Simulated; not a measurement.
**2H-TiBr2 monolayer in a perpendicular field**

Wanted: the out-of-plane response of the 2H-TiBr2 monolayer. A positive field points along +c.

Main program and level: unnamed code; plane-wave DFT, PBE-D3(BJ), built-in PAW (set soft_1); PAW set soft_1.

### Step 1. The starting structure

The cell holds 3 atoms: 2 Br and 1 Ti. Cell: a = 3.614 Å, b = 3.614 Å, c = 38.152 Å, α = 90.0°, β = 90.0°, γ = 120.0°. Vacuum lies along c.

Structure file:

```cif
data_structure
_symmetry_space_group_name_H-M 'P 1'
_symmetry_Int_Tables_number 1
_cell_length_a 3.6142
_cell_length_b 3.6142
_cell_length_c 38.1516
_cell_angle_alpha 90.000
_cell_angle_beta 90.000
_cell_angle_gamma 120.000
_cell_volume 431.58
loop_
_atom_site_label
_atom_site_type_symbol
_atom_site_fract_x
_atom_site_fract_y
_atom_site_fract_z
_atom_site_occupancy
Br1 Br 0.33333 0.66667 0.45345 1
Ti2 Ti 0.00000 0.00000 0.50000 1
Br3 Br 0.33333 0.66667 0.54655 1
```

### Step 2. Relaxing the slab

The starting cell is a guess, so the in-plane lattice and the atoms are relaxed first, with the slab cut off from its images along the normal.

Input file input.yaml:

```yaml
crystal:
  lattice:
    - [3.61416, 0.0, 0.0]
    - [-1.80708, 3.1299543733, 0.0]
    - [0.0, 0.0, 38.151647035]
  atoms:
    - { symbol: Br, position: [0.3333333333, 0.6666666667, 0.4534535556] }
    - { symbol: Ti, position: [0.0, 0.0, 0.5] }
    - { symbol: Br, position: [0.3333333333, 0.6666666667, 0.5465464444] }
  periodic: [true, true, false]
kpoints:
  mp_grid: { grid: [12, 12, 1] }
hamiltonian:
  xc: pbe
  dispersion: d3bj
  pseudopotentials: { kind: paw, paw: { folder: soft_1 } }
scf:
  occupations: { method: fermi_dirac, width: 0.05 }
  convergence: { dr2_threshold: 1.0e-09 }
relax:
  f_tol: 0.004
  max_steps: 90
  cell: {}
output:
  write_potential: true
  write_density: true
  volumetric_format: npy
```

Command:

```bash
$ dft run input.yaml --threads 2 --pin off --max-ram 3072MiB --backend cpu --events-out ev --progress --plain --runs-dir out
```

The runs that follow: single point, field 0; single point, field 0.1 V/Å; single point, field -0.1 V/Å; response, atoms held. Settings of the main run: cutoff 420 eV, 18×18×1 k-mesh, smearing width 0.02585 eV, 1 layers, stack 2H-TiBr2 monolayer, PAW set soft 1.

**Question.** What will these runs give for the equivalent conductor thickness, atoms held?

The induced dipole equals that of a perfect conductor 5.21 Å thick, while the outer atoms lie 3.39 Å apart; an out-of-plane ε follows only once a thickness t is chosen, by 1 − 1/ε = 5.21 Å / t. The gap stays within 0.01 eV of 0.79 eV over the fields run, up to 0.1 V/Å in size. Semilocal functionals give gaps that are too small, and excitons are not included.

| Quantity | Value |
| --- | --- |
| gap without field | 0.789 eV |
| ionisation energy, upper face | 3.84 eV |
| electron affinity, upper face | 3.05 eV |
| equivalent conductor thickness, atoms held | 5.21 Å |

Spin-orbit coupling is left out.

Wall times in the study that this comes from, which may hold more runs than are used here (PBE-D3(BJ), TiBr2, 3 atoms, cutoff 420 eV), all on 2 threads of Arm Neoverse V1, shared host:

| run | k-mesh | runs | wall time |
| --- | --- | --- | --- |
| cell relaxation | 12×12×1 | 1 | 42 s |
| SCF, bands and DOS | 18×18×1 | 1 | 11 s |
| SCF and bands | 18×18×1 | 2 | 12 s each |

[Logs are printed without paths, hosts, clocks, repeated set-up lines and the standing remarks that a program may print on its own settings, such as how far it seeks lower states.]

[Hosts, paths, dates, database ids (printed as entryN), source tags and the programs' standing remarks are cut or masked in the printed files.]

[Maps of the electrostatic potential energy from the program leave out the sawtooth potential of an applied field or a dipole correction, so their vacuum need not be flat; planar profiles and work functions include it.]
